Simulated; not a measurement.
# Y on W(100): change of the work function, part 3 of 6

Aim: the work function of W(100) at several coverages of Y (hollow site), and the dipole that each adsorbate carries.

Plane-wave DFT, PBE, built-in PAW (the session's first sound run).

So far, work function, upper face (eV): step 2 (the clean slab) 4.14; step 3 (21 atoms, coverage 0.25 ML, cell 2x2) 2.66.

**4. Adsorbate added, coverage 0.5 ML**

System of this step: YW10 (Y/W(100)). The cell holds 22 atoms: 20 W and 2 Y. Cell: a = 6.320 Å, b = 6.320 Å, c = 27.170 Å, α = 90.0°, β = 90.0°, γ = 90.0°. Vacuum lies along c.

Another coverage, to see how the dipoles act on each other as their distance changes.

The input, input.yaml:

```yaml
crystal:
  lattice:
    - [6.32, 0.0, 0.0]
    - [0.0, 6.32, 0.0]
    - [0.0, 0.0, 27.1699701898]
  atoms:
    - { symbol: W, position: [0.0, 0.0, 0.3312480631] }
    - { symbol: W, position: [0.25, 0.25, 0.3894005008] }
    - { symbol: W, position: [0.0, 0.0, 0.4474402935] }
    - { symbol: W, position: [0.25, 0.25, 0.5079214076] }
    - { symbol: W, position: [0.0, 0.0, 0.5603940145] }
    - { symbol: W, position: [0.0, 0.5, 0.3312480631] }
    - { symbol: W, position: [0.25, 0.75, 0.3894005008] }
    - { symbol: W, position: [0.0, 0.5, 0.4474402935] }
    - { symbol: W, position: [0.25, 0.75, 0.5079214076] }
    - { symbol: W, position: [0.0, 0.5, 0.5603940145] }
    - { symbol: W, position: [0.5, 0.0, 0.3312480631] }
    - { symbol: W, position: [0.75, 0.25, 0.3894005008] }
    - { symbol: W, position: [0.5, 0.0, 0.4474402935] }
    - { symbol: W, position: [0.75, 0.25, 0.5079214076] }
    - { symbol: W, position: [0.5, 0.0, 0.5603940145] }
    - { symbol: W, position: [0.5, 0.5, 0.3312480631] }
    - { symbol: W, position: [0.75, 0.75, 0.3894005008] }
    - { symbol: W, position: [0.5, 0.5, 0.4474402935] }
    - { symbol: W, position: [0.75, 0.75, 0.5079214076] }
    - { symbol: W, position: [0.5, 0.5, 0.5603940145] }
    - { symbol: "Y", position: [0.25, 0.25, 0.6687519369] }
    - { symbol: "Y", position: [0.75, 0.75, 0.6687519369] }
kpoints:
  mp_grid: { grid: [5, 5, 1] }
hamiltonian:
  xc: pbe
scf:
  occupations: { method: fermi_dirac, width: 0.1 }
  convergence: { dr2_threshold: 1.0e-08 }
efield:
  axis: 3
  dipole_correction: true
  ramp_position: 0.97
  ramp_width: 0.06
relax:
  f_tol: 0.02
  max_steps: 60
  constraints: [{ sites: [0, 1, 5, 6, 10, 11, 15, 16] }]
output:
  bader: true
  dos: { projected: true, e_range: [-8, 4] }
  write_potential: true
  write_density: true
  volumetric_format: npy
```

Launch:

```console
> dft run input.yaml --threads 4 --pin off --max-ram 12288MiB --backend cpu --events-out ev --progress --plain --runs-dir out
```

Numbers of over 12 decimals in the logs are rounded to 6 here.

The program printed:

```text
[...]
Crystal: 22 atoms, lattice volume = 1085.234 Å³
Basis set: ecut = 420 eV, 21255 PW (Γ), exchange–correlation on 90×90×384 points (8 copies of the dense FFT grid, shifted against one another)
Bands: 182, of which v1, the nominal top of the filled ones, is band 151 counted from 1 (150 counted from 0)
Symmetry: 16 space group operations
[...]
k-points: 6 of 25
[...]
SCF iter   1: F=—  HF=-215373.195120 eV  |F-HF|=—  |Δ(HF+E_count)|=         —  Δρ=1.07e-2  dr2=5.25e1  ethr=1.77e-3  p=0.460 e·Å  D=7.67e-2 V/Å  ΔV_dip=-2.08 eV  dr2_dipole=3.81e1  V_vac-E_F(+/−)=2.45/4.53 eV  ⟨swp⟩=10.3  Hψ=5692  notcnv=0
[...]
SCF iter  12: F=-215372.593917 eV  HF=-215372.593917 eV  |F-HF|=3.96e-9  |Δ(HF+E_count)|=   8.67e-9  Δρ=3.90e-7  dr2=5.53e-9  ethr=3.31e-12  p=0.248 e·Å  D=4.14e-2 V/Å  ΔV_dip=-1.13 eV  dr2_dipole=2.66e-10  V_vac-E_F(+/−)=3.13/4.25 eV  ⟨swp⟩=8.7  Hψ=7808  notcnv=0
SCF 1 converged in 12 iterations: F = -215372.593917 eV  dr2 = 5.53e-9
[...]
relax step   1: F+E_penalty+E_count = -215372.59391718 eV  Δ(F+E_penalty+E_count) = +0.000e0 eV  max|allowed force component| = 2.101e0 eV/Å  Δτ_max = 0.0000 Å  (12 SCF iters, accepted)
[...]
SCF iter  12: F=-215373.932913 eV  HF=-215373.932913 eV  |F-HF|=9.31e-10  |Δ(HF+E_count)|=   2.42e-9  Δρ=2.61e-7  dr2=2.53e-9  ethr=3.31e-12  p=0.302 e·Å  D=5.04e-2 V/Å  ΔV_dip=-1.37 eV  dr2_dipole=8.58e-12  V_vac-E_F(+/−)=2.87/4.24 eV  ⟨swp⟩=11.2  Hψ=7634  notcnv=0
SCF 2 converged in 12 iterations: F = -215373.932913 eV  dr2 = 2.53e-9
[...]
relax step   2: F+E_penalty+E_count = -215373.93291299 eV  Δ(F+E_penalty+E_count) = -1.339e0 eV  max|allowed force component| = 2.335e0 eV/Å  Δτ_max = 0.1949 Å  (12 SCF iters, accepted)
[...]
SCF iter  12: F=-215374.925417 eV  HF=-215374.925417 eV  |F-HF|=3.49e-10  |Δ(HF+E_count)|=  3.20e-10  Δρ=1.77e-7  dr2=7.72e-10  ethr=3.31e-12  p=0.357 e·Å  D=5.96e-2 V/Å  ΔV_dip=-1.62 eV  dr2_dipole=2.26e-10  V_vac-E_F(+/−)=2.61/4.23 eV  ⟨swp⟩=10.8  Hψ=7526  notcnv=0
SCF 3 converged in 12 iterations: F = -215374.925417 eV  dr2 = 7.72e-10
relax step   3: F+E_penalty+E_count = -215374.92541717 eV  Δ(F+E_penalty+E_count) = -9.925e-1 eV  max|allowed force component| = 2.055e0 eV/Å  Δτ_max = 0.1952 Å  (12 SCF iters, accepted)
[...]
relax step   4: F+E_penalty+E_count = -215375.65560417 eV  Δ(F+E_penalty+E_count) = -7.302e-1 eV  max|allowed force component| = 1.345e0 eV/Å  Δτ_max = 0.1950 Å  (11 SCF iters, accepted)
[...]
relax step   5: F+E_penalty+E_count = -215376.02809435 eV  Δ(F+E_penalty+E_count) = -3.725e-1 eV  max|allowed force component| = 3.883e-1 eV/Å  Δτ_max = 0.1950 Å  (11 SCF iters, accepted)
[...]
relax step   6: F+E_penalty+E_count = -215376.12221311 eV  Δ(F+E_penalty+E_count) = -9.412e-2 eV  max|allowed force component| = 8.280e-2 eV/Å  Δτ_max = 0.1456 Å  (11 SCF iters, accepted)
SCF iter   1: F=—  HF=-215376.126651 eV  |F-HF|=—  |Δ(HF+E_count)|=         —  Δρ=7.80e-4  dr2=9.79e-2  ethr=6.74e-5  p=0.426 e·Å  D=7.11e-2 V/Å  ΔV_dip=-1.93 eV  dr2_dipole=3.66e-2  V_vac-E_F(+/−)=2.31/4.25 eV  ⟨swp⟩=2.3  Hψ=1870  notcnv=0
[...]
SCF iter   9: F=-215376.124420 eV  HF=-215376.124420 eV  |F-HF|=4.13e-9  |Δ(HF+E_count)|=   1.92e-8  Δρ=2.95e-7  dr2=5.68e-9  ethr=3.31e-12  p=0.426 e·Å  D=7.11e-2 V/Å  ΔV_dip=-1.93 eV  dr2_dipole=8.85e-10  V_vac-E_F(+/−)=2.31/4.24 eV  ⟨swp⟩=8.2  Hψ=7366  notcnv=0
SCF 7 converged in 9 iterations: F = -215376.124420 eV  dr2 = 5.68e-9
[...]
relax step   7: F+E_penalty+E_count = -215376.12441993 eV  Δ(F+E_penalty+E_count) = -2.207e-3 eV  max|allowed force component| = 1.230e-2 eV/Å  Δτ_max = 0.0142 Å  (9 SCF iters, accepted)
[...]
SCF converged after 9 iterations
Free energy (F): -215376.124420 eV
[...]
Internal energy: -215375.269592 eV  (E = F + TS)
E sigma→0 (E₀):  -215375.697006 eV
Entropy (-TS):   -0.854828 eV (-38.856 meV/atom)
Fermi energy:    5.060256 eV
Dipole field:    D = 0.071081 V/Å  (p = 0.426298 e·Å, saw-weighted, corrected)
Work function:   Φ+ = 2.3105 eV   Φ− = 4.2418 eV
[...]
--- Forces (eV/Å), atoms counted from 1 ---
  atom   1  W      0.00000000     0.00000000     1.24775093
  atom   2  W     -0.00000000     0.00000000    -1.28189222
  atom   3  W      0.00000000    -0.00000000     0.00171677
  atom   4  W      0.00000000     0.00000000     0.00084862
  atom   5  W      0.00000000     0.00000000    -0.01043377
  atom   6  W      0.00000000     0.00000000     1.24775093
  atom   7  W     -0.00000000     0.00000000    -1.21376391
  atom   8  W     -0.00000000    -0.00000000     0.00171677
  atom   9  W      0.00000000    -0.00000000     0.00446489
  atom  10  W     -0.00000000     0.00000000    -0.01043377
  atom  11  W      0.00000000     0.00000000     1.24775093
  atom  12  W     -0.00000000     0.00000000    -1.21376391
  atom  13  W     -0.00000000    -0.00000000     0.00171677
  atom  14  W      0.00000000    -0.00000000     0.00446489
  atom  15  W     -0.00000000     0.00000000    -0.01043377
  atom  16  W      0.00000000     0.00000000     1.24775093
  atom  17  W     -0.00000000     0.00000000    -1.28189222
  atom  18  W      0.00000000    -0.00000000     0.00171677
  atom  19  W      0.00000000     0.00000000     0.00084862
  atom  20  W      0.00000000    -0.00000000    -0.01043377
  atom  21  Y      0.00000000     0.00000000     0.01229856
  atom  22  Y      0.00000000     0.00000000     0.01229856
  max |Σ_I F_I| component: 4.76e-5 eV/Å
--- Band table (eV; the first three rows and the last of 6) ---
  k-point 0: bands = [... 147 lower, 5.0499, 5.0835, 5.0835, 5.1886, 5.1886, 5.4003, 5.5924, 5.8633, ... 27 higher]
  k-point 1: bands = [... 147 lower, 5.0101, 5.0211, 5.2080, 5.2162, 5.3109, 5.3139, 5.4494, 5.5926, ... 27 higher]
  k-point 2: bands = [... 147 lower, 4.8173, 4.8334, 5.0615, 5.0850, 5.1110, 5.1680, 5.4547, 5.4954, ... 27 higher]
  k-point 5: bands = [... 147 lower, 4.5672, 4.7270, 4.7991, 4.8352, 4.8900, 4.8991, 5.0257, 5.0728, ... 27 higher]
--- Relaxed structure (7 steps of the walk, 7 accepted, 0 SCFs on fresh bases) ---
  F+E_penalty+E_count = -215376.12441993 eV   max|allowed force component| = 1.230e-2 eV/Å
  atoms:
    - { symbol: W, position: [0.0, 0.0, 0.3312480631] }
    - { symbol: W, position: [0.250000, 0.250000, 0.3894005008] }
    - { symbol: W, position: [2.4140317797196947e-19, 0, 0.447729] }
    - { symbol: W, position: [0.250000, 0.250000, 0.508047] }
    - { symbol: W, position: [2.049462544674543e-18, 0, 0.562848] }
    - { symbol: W, position: [0.0, 0.500000, 0.3312480631] }
    - { symbol: W, position: [0.250000, 0.75, 0.3894005008] }
    - { symbol: W, position: [2.4140317797196923e-19, 0.500000, 0.447729] }
    - { symbol: W, position: [0.250000, 0.75, 0.507293] }
    - { symbol: W, position: [2.0494625446745423e-18, 0.500000, 0.562848] }
    - { symbol: W, position: [0.500000, 0.0, 0.3312480631] }
    - { symbol: W, position: [0.75, 0.250000, 0.3894005008] }
    - { symbol: W, position: [0.500000, 0, 0.447729] }
    - { symbol: W, position: [0.75, 0.250000, 0.507293] }
    - { symbol: W, position: [0.500000, 0, 0.562848] }
    - { symbol: W, position: [0.500000, 0.500000, 0.3312480631] }
    - { symbol: W, position: [0.75, 0.75, 0.3894005008] }
    - { symbol: W, position: [0.500000, 0.500000, 0.447729] }
    - { symbol: W, position: [0.75, 0.75, 0.508047] }
    - { symbol: W, position: [0.500000, 0.500000, 0.562848] }
    - { symbol: Y, position: [0.250000, 0.250000, 0.635030] }
    - { symbol: Y, position: [0.75, 0.75, 0.635030] }
--- Bader charges: 22 sites ---
  site symbol  charge [e]  shift [e]
     0      W     -0.0867     0.0000
     1      W      0.0581     0.0000
     2      W      0.0537     0.0000
     3      W      0.0314     0.0000
     4      W     -0.4895     0.0000
     5      W     -0.0867     0.0000
     6      W      0.0545     0.0000
     7      W      0.0537     0.0000
     8      W     -0.0078     0.0000
     9      W     -0.4895     0.0000
    10      W     -0.0867     0.0000
    11      W      0.0546     0.0000
    12      W      0.0537     0.0000
    13      W     -0.0078     0.0000
    14      W     -0.4895     0.0000
    15      W     -0.0867     0.0000
    16      W      0.0581     0.0000
    17      W      0.0537     0.0000
    18      W      0.0314     0.0000
    19      W     -0.4895     0.0000
    20      Y      0.9088     0.0000
    21      Y      0.9088     0.0000
  estimated error of the sums over rays = 6.1e-4 e
```

Wall time 7.5 min (4 threads of Intel Xeon Platinum 8259CL at 2.50GHz (Skylake/Cascade Lake), shared host); peak memory 4.4 GiB.

Relaxation path:

```tsv
step	energy less that of the first step (eV)	largest force component (eV/Å)
1	0.0000	2.1015
2	-1.3390	2.3355
3	-2.3315	2.0550
4	-3.0617	1.3446
5	-3.4342	0.3882
6	-3.5283	0.0828
7	-3.5305	0.0123
```

The run keeps the 16 symmetry operations that it works with, so distortions that break them were not tested.

The atoms that moved most (Å):

```tsv
atom	dx	dy	dz	length
Y21	0.000	0.000	-0.916	0.916
Y22	0.000	0.000	-0.916	0.916
W5	0.000	0.000	0.067	0.067
W10	0.000	0.000	0.067	0.067
W15	0.000	0.000	0.067	0.067
W20	0.000	0.000	0.067	0.067
W9	0.000	0.000	-0.017	0.017
W14	0.000	0.000	-0.017	0.017
```

Numbers from this step:

```
energy at zero smearing        : -215375.6970 eV
work function, upper face      : 2.311 eV
work function, lower face      : 4.242 eV
dipole along the normal        : 0.4263 e·Å
step between the vacuum levels : -1.931 eV
```

Running mean over 1.58 Å of the planar mean; the ramp of the sawtooth is left out. Table of electron's electrostatic potential energy less the Fermi level by z:

```tsv
z (Å)	electron's electrostatic potential energy less the Fermi level (eV)
3.5	4.24
4.0	4.24
4.5	4.24
5.0	4.23
5.5	4.21
6.0	4.15
6.5	3.97
7.0	3.41
7.5	1.72
8.0	-2.55
8.5	-7.95
9.0	-11.3
9.5	-12.1
10.0	-12.3
10.5	-12.5
11.0	-12.6
11.5	-12.6
12.0	-12.5
12.5	-12.2
13.0	-12.1
13.5	-12.3
14.0	-12.8
14.5	-13.1
15.0	-12.5
15.5	-10.5
16.0	-7.17
16.5	-4.56
17.0	-4.14
17.5	-3.87
18.0	-2.08
18.5	0.143
19.0	1.47
19.5	1.96
20.0	2.16
20.5	2.25
21.0	2.29
21.5	2.30
22.0	2.31
22.5	2.31
23.0	2.31
23.5	2.31
24.0	2.31
```

The density of states has structure finer than the step of the table below, so its rows give means over 0.25 eV, whole bins alone (the curve runs from -8 to 1.98 eV). Peaks (eV: height): -2.950: 57.9, -2.440: 47.0, -2.170: 64.2, 0.900: 42.8, 1.110: 91.7, 1.170: 74.4, 1.470: 55.5.

Density of states against energy, zero at the Fermi level; means over each step:

```tsv
energy (eV)	density of states (states/eV a cell)
-7.75	2.11
-7.50	0.925
-7.25	0.678
-7.00	1.38
-6.75	4.99
-6.50	1.27
-6.25	5.47
-6.00	4.11
-5.75	8.19
-5.50	10.3
-5.25	10.6
-5.00	17.8
-4.75	13.0
-4.50	12.4
-4.25	22.1
-4.00	28.6
-3.75	21.0
-3.50	7.91
-3.25	16.2
-3.00	25.4
-2.75	22.6
-2.50	30.8
-2.25	35.0
-2.00	22.5
-1.75	24.8
-1.50	23.7
-1.25	24.9
-1.00	12.3
-0.75	20.5
-0.50	27.1
-0.25	23.0
0.00	30.6
0.25	18.7
0.50	15.6
0.75	17.6
1.00	31.3
1.25	24.7
1.50	30.4
1.75	28.3
```

Projected DOS per atom over height of the atomic layer and energy from the Fermi level. Layers: W4 W4 W4 W4 W4 Y2 from below.

Ten even steps from '_' (0.00 states/eV) to '@' (2.45 states/eV), each cell a mean:
```
**======::**
**--==--::##
++::--..----
==......--==
@@..::::++%%
##::..--##**
--::..::====
++====--==::
==--==--++--
**++**++##::
==**++**==__
::--::--::__
::==--==::__
==++==++==__
..::--::..__
..--++--..__
__::::::____
__......____
____________
____________
____________
____________
```
Columns: height of the atomic layer (Å) from 9 to 17.3 (not evenly spaced); rows upwards: energy from the Fermi level (eV) from -7.96 to 1.95.

The relaxation took 7 steps and lowered the energy by 3.5 eV; the largest force on the free atoms ends at 0.012 eV/Å.

The covered face has 2.31 eV, -1.83 eV against the clean one; the bare back face has moved by -0.01 eV, a measure of how thin the slab is.

**5. Work function against coverage**

This step: plane-wave DFT, PBE, built-in PAW; work function against coverage.

The runs are now put side by side.

This step gave:

| Property | Result |
| --- | --- |
| work function of the clean face | 4.140 eV |
| largest change of the work function | -1.830 eV |

Table of work function of the covered face by coverage:

```tsv
coverage (adsorbates/nm²)	work function of the covered face (eV)
0.00	4.14
2.50	2.66
5.01	2.31
```

The dipole per adsorbate comes from the change of the cell's dipole. Coverage, by row:

```tsv
coverage (1/nm²)	coverage (ML)	work function (eV)	change (eV)	dipole per adsorbate, positive end outwards (debye)	mean height of the added atoms over the highest substrate atom (Å)
2.504	0.25	2.659	-1.481	1.56	1.875
5.007	0.5	2.311	-1.83	0.966	1.961
```

**6. The 0.25 ML cell at another level of theory, cutoff 1006.82 eV, functional PBE**

This step: plane-wave DFT, PBE, norm-conserving.

System of this step: YW20 (Y/W(100)). The cell holds 21 atoms: 20 W and 1 Y. Cell: a = 6.320 Å, b = 6.320 Å, c = 27.170 Å, α = 90.0°, β = 90.0°, γ = 90.0°. Vacuum lies along c.

The geometry is kept and the functional is PBE; other changes against the main runs: norm-conserving files and cutoff 420 → 1006.82.

The input, input.yaml:

```yaml
crystal:
  lattice:
    - [6.32, 0.0, 0.0]
    - [0.0, 6.32, 0.0]
    - [0.0, 0.0, 27.1699701898]
  atoms:
    - { symbol: W, position: [0.0, 0.0, 0.3312480631] }
    - { symbol: W, position: [0.25, 0.25, 0.3894005008] }
    - { symbol: W, position: [0.0007759107, 0.0007759107, 0.4476980279] }
    - { symbol: W, position: [0.25, 0.25, 0.5092292457] }
    - { symbol: W, position: [-0.0088615065, -0.0088615065, 0.5619679125] }
    - { symbol: W, position: [0.0, 0.5, 0.3312480631] }
    - { symbol: W, position: [0.25, 0.75, 0.3894005008] }
    - { symbol: W, position: [0.0007759107, 0.4992240893, 0.4476980279] }
    - { symbol: W, position: [0.25, 0.75, 0.5077469908] }
    - { symbol: W, position: [-0.0088615065, 0.5088615065, 0.5619679125] }
    - { symbol: W, position: [0.5, 0.0, 0.3312480631] }
    - { symbol: W, position: [0.75, 0.25, 0.3894005008] }
    - { symbol: W, position: [0.4992240893, 0.0007759107, 0.4476980279] }
    - { symbol: W, position: [0.75, 0.25, 0.5077469908] }
    - { symbol: W, position: [0.5088615065, -0.0088615065, 0.5619679125] }
    - { symbol: W, position: [0.5, 0.5, 0.3312480631] }
    - { symbol: W, position: [0.75, 0.75, 0.3894005008] }
    - { symbol: W, position: [0.4992240893, 0.4992240893, 0.4476980279] }
    - { symbol: W, position: [0.75, 0.75, 0.5061313794] }
    - { symbol: W, position: [0.5088615065, 0.5088615065, 0.5619679125] }
    - { symbol: "Y", position: [0.25, 0.25, 0.630966435] }
kpoints:
  mp_grid: { grid: [5, 5, 1] }
hamiltonian:
  xc: pbe
  pseudopotentials: { kind: nc }
scf:
  occupations: { method: fermi_dirac, width: 0.1 }
  convergence: { dr2_threshold: 1.0e-08 }
efield:
  axis: 3
  dipole_correction: true
  ramp_position: 0.97
  ramp_width: 0.06
output:
  write_potential: true
  write_density: true
  volumetric_format: npy
```

The program printed:

```text
[...]
Crystal: 21 atoms, lattice volume = 1085.234 Å³
Basis set: ecut = 1006.821291 eV, 78753 PW (Γ)
Bands: 175, of which v1, the nominal top of the filled ones, is band 146 counted from 1 (145 counted from 0)
Symmetry: 8 space group operations
[...]
k-points: 6 of 25
[...]
SCF iter   1: F=—  HF=-42386.700502 eV  |F-HF|=—  |Δ(HF+E_count)|=         —  Δρ=4.23e-2  dr2=1.62e2  ethr=3.10e-3  p=-0.000 e·Å  D=-1.84e-9 V/Å  ΔV_dip=0.00 eV  dr2_dipole=6.35e0  V_vac-E_F(+/−)=6.83/6.83 eV  ⟨swp⟩=12.2  Hψ=6247  notcnv=0
[...]
SCF iter  11: F=-42372.086116 eV  HF=-42372.086116 eV  |F-HF|=1.91e-9  |Δ(HF+E_count)|=   2.43e-8  Δρ=3.40e-7  dr2=3.43e-9  ethr=3.44e-12  p=0.350 e·Å  D=5.83e-2 V/Å  ΔV_dip=-1.58 eV  dr2_dipole=4.02e-12  V_vac-E_F(+/−)=2.66/4.24 eV  ⟨swp⟩=24.8  Hψ=5855  notcnv=0
SCF 1 converged in 11 iterations: F = -42372.086116 eV  dr2 = 3.43e-9
[...]
SCF converged after 11 iterations
Free energy (F): -42372.086116 eV
[...]
Internal energy: -42371.321177 eV  (E = F + TS)
E sigma→0 (E₀):  -42371.703646 eV
Entropy (-TS):   -0.764940 eV (-36.426 meV/atom)
Fermi energy:    4.555607 eV
Dipole field:    D = 0.058284 V/Å  (p = 0.349553 e·Å, saw-weighted, corrected)
Work function:   Φ+ = 2.6579 eV   Φ− = 4.2415 eV
[...]
--- Band table (eV; the first three rows and the last of 6) ---
  k-point 0: bands = [... 142 lower, 4.5329, 4.5660, 4.5798, 4.7179, 4.7241, 4.7241, 5.0465, 5.4542, ... 25 higher]
  k-point 1: bands = [... 142 lower, 4.5165, 4.6308, 4.6486, 4.6717, 4.7013, 5.1478, 5.1659, 5.2269, ... 25 higher]
  k-point 2: bands = [... 142 lower, 4.2622, 4.3954, 4.5938, 4.6999, 4.9257, 4.9585, 4.9897, 5.0471, ... 25 higher]
  k-point 5: bands = [... 142 lower, 4.2207, 4.2798, 4.2968, 4.3791, 4.3873, 4.4009, 4.4851, 4.5856, ... 25 higher]
```

Wall time 4.6 min (4 threads); peak memory 10 GiB; 18 min of CPU time.

In the SCF lines HF is the Harris–Foulkes energy and dr2 the Hartree energy of the density residual, in eV; the loop may stop once dr2 is under the threshold and the program's other checks hold. Hψ counts applications of the Hamiltonian.

This step gave:

* energy at zero smearing: -42371.7036 eV
* work function, upper face: 2.658 eV
* work function, lower face: 4.241 eV
* dipole along the normal: 0.3496 e·Å
* step between the vacuum levels: -1.584 eV

The work function comes to 2.66 eV, -0.00 eV from the first level.

[end of part 3 of 6]

[Logs are printed without paths, hosts, clocks, repeated set-up lines and the standing remarks that a program may print on its own settings, such as how far it seeks lower states.]

[Hosts, paths, dates, database ids (printed as entryN), source tags and the programs' standing remarks are cut or masked in the printed files.]

[Maps of the electrostatic potential energy from the program leave out the sawtooth potential of an applied field or a dipole correction, so their vacuum need not be flat; planar profiles and work functions include it.]

[The density of states shown here was stored with 400 of the rows of the run's finer table, so its peaks can read low, often by over a quarter, or be missed, and its means over a window can be off by a tenth or more.]
